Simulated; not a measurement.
# SiC/TaC: a contact from a semiconductor to a metal, part 6 of 6

Aim: where the metal's Fermi level sits in the semiconductor's gap in SiC/TaC, and what the stack passes. The semiconductor is SiC zinc blende(111), undoped, with its far face capped by hydrogen, and the metal is TaC rock salt(111), with SiC wurtzite(0001) between them (whole bilayers). After relaxation the nearest pair at the metal is Ta–C at 2.69 Å, along the normal. The common net has a side of 3.097 Å, which strains the semiconductor by +0.0 %, the layer between by +0.2 % and the metal by -2.2 %, against typed lattice constants near PBE's. The first steps treat the bulk crystals alone.

PBE DFT, plane waves, PAW files (the session's first sound run).

So far, transmission at the Fermi level (a spin, zone mean): step 5 (T(E) from the semiconductor into the metal, atomic planes …, PBE) 0.00124; step 6 (44 atoms, atomic planes in the barrier 16, gap between the …, PBE) 3.0e-5; step 7 (PBEsol) 0.00106. Also channels of the lower lead: step 5 0.0278; step 7 0.0278.

### Step 8. A check of the settings (continued)

Level of this step: PBE DFT, plane waves, PAW files; ballistic transmission by layer matching between semi-infinite leads; changed: scf.algorithm = "direct_min", hamiltonian.dispersion = "d3bjatm".

One spin. Table of transmission, zone mean by energy, zero at the Fermi level:

energy (eV), transmission, zone mean and a bar:
```
   -2.400      0.022 ##
   -2.200      0.012 #
   -2.000      0.009 #
   -1.800      0.001 
   -1.600      0.001 
   -1.400      0.000 
   -1.200      0.000 
   -1.000      0.000 
   -0.800      0.000 
   -0.600      0.000 
   -0.400      0.000 
   -0.200      0.000 
    0.000      0.001 
    0.200      0.001 
    0.400      0.004 
    0.600      0.006 #
    0.800      0.019 ##
    1.000      0.069 #######
    1.050      0.072 ########
    1.200      0.045 #####
    1.400      0.046 #####
    1.600      0.111 ############
    1.800      0.213 #######################
    1.950      0.239 ##########################
    2.000      0.227 #########################
    2.200      0.191 #####################
    2.300      0.275 ##############################
    2.400      0.231 #########################
```

One spin. Table of open channels, zone mean by energy, zero at the Fermi level:

| energy (eV) | lower lead | upper lead |
| --- | --- | --- |
| -2.50 | 0.972 | 0.481 |
| -2.35 | 0.75 | 0.426 |
| -2.25 | 0.676 | 0.352 |
| -2.10 | 0.509 | 0.278 |
| -1.95 | 0.435 | 0.389 |
| -1.80 | 0.287 | 0.361 |
| -1.70 | 0.157 | 0.451 |
| -1.55 | 0.0648 | 0.627 |
| -1.40 | 0 | 0.664 |
| -1.30 | 0 | 0.719 |
| -1.15 | 0 | 0.824 |
| -1.00 | 0 | 0.861 |
| -0.90 | 0 | 0.861 |
| -0.75 | 0 | 0.972 |
| -0.60 | 0 | 1.02 |
| -0.45 | 0 | 1.06 |
| -0.35 | 0 | 1.07 |
| -0.20 | 0 | 1.13 |
| -0.05 | 0.00926 | 1.20 |
| 0.00 | 0.0278 | 1.20 |
| 0.05 | 0.0278 | 1.24 |
| 0.20 | 0.0648 | 1.33 |
| 0.35 | 0.120 | 1.37 |
| 0.45 | 0.120 | 1.37 |
| 0.60 | 0.176 | 1.46 |
| 0.75 | 0.176 | 1.45 |
| 0.90 | 0.213 | 1.64 |
| 1.00 | 0.306 | 1.67 |
| 1.15 | 0.306 | 1.77 |
| 1.30 | 0.343 | 1.78 |
| 1.40 | 0.361 | 1.80 |
| 1.55 | 0.472 | 1.60 |
| 1.70 | 0.528 | 1.86 |
| 1.80 | 0.528 | 1.88 |
| 1.95 | 0.602 | 1.99 |
| 2.10 | 0.639 | 2.08 |
| 2.25 | 0.713 | 2.14 |
| 2.35 | 0.806 | 2.21 |
| 2.50 | 0.898 | 2.20 |

Transmission over k1 and k2. At 0.0000 eV from the Fermi level.

Ten even steps from '0' (0.0000) to '9' (0.0595):
```
090000000900000000
000000000000000000
000000000000000000
000000000000000000
000000000000000000
000000000000000000
000000000000000000
000000000000000000
290000000000000009
000000000000000000
000000000000000000
000000000000000000
000000000000000000
000000000000000000
000000000000000000
000000000000000000
000000000900000009
200000000200000000
```
Columns: k1 (b1) from -0.5 to 0.444; rows upwards: k2 (b2) from -0.5 to 0.444.

Projected DOS an atom over height of the atomic layer and energy from the Fermi level. Layers: H C Si C Si C Si C Si C Si C Si C Si C Si C Si C Si C Si Ta C Ta C Ta C Ta C Ta C Ta C Ta; projections on atoms miss part of the total, and the computed bands can run out at the top of the range; a column is the mean of 3 neighbouring layers, the last of those left over.

Values in states/eV, 22 rows by 12 columns, each cell a mean:
```
0.22 0.21 0.21 0.17 0.22 0.24 0.33 0.52 0.31 0.33 0.27 0.38
0.27 0.28 0.38 0.30 0.34 0.27 0.34 0.59 0.47 0.89 0.52 0.49
0.27 0.30 0.32 0.26 0.33 0.28 0.30 0.48 0.61 1.11 0.77 1.10
0.20 0.25 0.36 0.32 0.32 0.28 0.37 0.44 0.64 0.95 0.62 0.91
0.16 0.13 0.14 0.17 0.26 0.26 0.32 0.48 0.64 0.90 0.61 0.95
0.11 0.14 0.17 0.12 0.15 0.19 0.26 0.49 0.57 0.86 0.50 1.15
0.04 0.09 0.10 0.11 0.16 0.20 0.31 0.53 0.50 0.57 0.40 0.78
0.02 0.07 0.08 0.07 0.08 0.12 0.18 0.49 0.36 0.50 0.35 0.55
0.01 0.04 0.06 0.06 0.09 0.07 0.05 0.46 0.33 0.46 0.32 0.43
0.00 0.01 0.02 0.03 0.04 0.02 0.02 0.30 0.34 0.38 0.29 0.45
0.00 0.00 0.00 0.00 0.01 0.00 0.02 0.24 0.24 0.36 0.26 0.69
0.00 0.00 0.00 0.00 0.00 0.00 0.01 0.14 0.14 0.28 0.18 0.64
0.02 0.02 0.00 0.00 0.00 0.00 0.00 0.09 0.12 0.19 0.17 0.44
0.15 0.18 0.12 0.16 0.04 0.02 0.01 0.28 0.20 0.20 0.26 0.47
0.21 0.38 0.26 0.35 0.16 0.16 0.07 0.32 0.21 0.17 0.18 0.13
0.32 0.65 0.44 0.58 0.33 0.36 0.17 0.23 0.18 0.14 0.14 0.13
0.33 0.62 0.40 0.62 0.44 0.60 0.37 0.66 0.29 0.25 0.26 0.27
0.34 0.62 0.47 0.60 0.47 0.65 0.44 0.48 0.37 0.40 0.45 0.66
0.33 0.65 0.52 0.61 0.48 0.67 0.51 0.59 0.74 0.74 0.67 0.90
0.30 0.56 0.43 0.57 0.45 0.58 0.47 0.65 1.40 1.46 1.52 1.01
0.33 0.42 0.34 0.45 0.41 0.50 0.42 0.54 1.03 1.04 1.04 0.65
0.37 0.33 0.33 0.38 0.35 0.44 0.36 0.40 0.53 0.37 0.39 0.43
```
Columns: height of the atomic layer (Å) from 7.94 to 50.5 (not evenly spaced); rows upwards: energy from the Fermi level (eV) from -6 to 5.

The mean transmission between -2.50 and +2.50 eV is 0.0501 against 0.0501 in the twin: no change within 1 %, at 3.7 times the CPU time. At one or more of this run's solves the program warned of density in the dipole ramp over its bound, where dipole, forces and levels can be off.

### Step 9. Results

| Item | Value |
| --- | --- |
| valence edge of the semiconductor lead against the Fermi level, 8 planes | -1.55 eV |
| conduction edge of the semiconductor lead against the Fermi level, 8 planes | -0.10 eV |
| valence edge of the semiconductor lead against the Fermi level, 16 planes | -1.50 eV |
| conduction edge of the semiconductor lead against the Fermi level, 16 planes | -0.10 eV |
| valence edge of the semiconductor lead against the Fermi level, PBEsol | -1.40 eV |
| conduction edge of the semiconductor lead against the Fermi level, PBEsol | -0.10 eV |

What this shows: The metal's Fermi level lies at the conduction edge of the semiconductor (edges at -1.55 and -0.10 eV), so no Schottky barrier is left for electrons in the semiconductor, and the layer between limits the current. The edges are read from the typed mesh and energy grid, to 0.05 eV at best; the semiconductor's potential still steps by 114 meV a period, so they depend on where the lead is cut. Adding 8 atomic planes to the layer under the metal moves the conduction edge by +0.00 eV, about one grid step or less. PBEsol moves the edges to -1.40 and -0.10 eV, 1.30 eV apart on the grid against 1.45 eV. The semiconductor is undoped and only a few nanometres thick, with its far face capped by hydrogen. A semilocal functional narrows gaps, and the two barriers add up to the gap, so their sum is too small. No spin-orbit coupling, phonons, disorder or image charges enter; the interfaces are ordered, one cell wide and lattice-matched by strain. Semilocal gaps are too small, which can bring a band edge of the barrier nearer to the Fermi level than it is.

Wall times in the study that this comes from, which may hold more runs than are used here (cutoff 420 eV), all on 4 threads of Arm Neoverse V2, shared host:

| run | level | formula | atoms | k-mesh | wall time |
| --- | --- | --- | --- | --- | --- |
| cell relaxation | PBE | SiC | 6 | 12×12×4 | 5.1 s |
| cell relaxation | PBE | TaC | 6 | 12×12×4 | 4.8 s |
| relaxation of atoms | PBE | Ta3Si7HC9 | 20 | 8×8×1 | 22 s |
| SCF, transmission and DOS | PBE | Ta7Si11HC17 | 36 | 12×12×1 | 2.3 min |
| SCF, transmission and DOS | PBE | Ta7Si15HC21 | 44 | 12×12×1 | 3.9 min |
| SCF, transmission and DOS | PBEsol | Ta7Si11HC17 | 36 | 12×12×1 | 2.4 min |
| SCF, transmission and DOS (altered settings) | PBE with dispersion | Ta7Si11HC17 | 36 | 12×12×1 | 8.6 min |

[Logs are printed without paths, hosts, clocks, repeated set-up lines and the standing remarks that a program may print on its own settings, such as how far it seeks lower states.]

[Hosts, paths, dates, database ids (printed as entryN), source tags and the programs' standing remarks are cut or masked in the printed files.]
